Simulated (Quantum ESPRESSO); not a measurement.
# Energy and gap at +3 % biaxial strain: H-GeGe-H chair, 1 layer

Method. Quantum ESPRESSO 7.5 driven by ASE, PBE, GBRV ultrasoft, ESM (bc1); atomic heights clamped; cell area 14.351 Å² at zero strain.

| strain (%) | energy (meV a cell) | gap on the mesh (eV) |
| --- | --- | --- |
| −3 | 56.98 | 1.463 |
| −1.5 | 13.11 | 1.231 |
| 0 | 0.00 | 1.010 |
| +1.5 | 13.52 | 0.800 |

One more run was made and is withheld. What are energy and gap at +3 %, and how stiff is the sheet?

**Worked estimate.** About zero, E'' = (13.11 + 13.52 − 2 × 0.00)/1.5² = 11.84 meV per %² and E' = (13.52 − 13.11)/3 = 0.14 meV per %. With E = A K ε², where K = (C11 + C22)/2 + C12 (C11 + C12 for a hexagonal sheet), K = 11.84 × 10/(2 × 14.351) × 16.02 = 66 N/m. The parabola gives E(+3 %) = 0.00 + 3 × (0.14) + 4.5 × 11.84 = 53.7 meV. Continuing the last slope, the gap is 2 × 0.800 − 1.010 = 0.590 eV.

**The withheld run.** E = 50.0 meV and the gap 0.603 eV. The parabola misses by +3.6 meV, too high, since bonds soften under tension. The gap's line misses by −0.013 eV.

Caveats: Clamped heights stiffen sheets with several planes. Semilocal gap, no spin-orbit coupling.

The run (Quantum ESPRESSO, whole script of 5 runs, PBE, GeH, k-mesh 12×12×1, cutoff 40 Ry) took 1.9 min on 4 MPI ranks of Arm Neoverse V2, shared host.
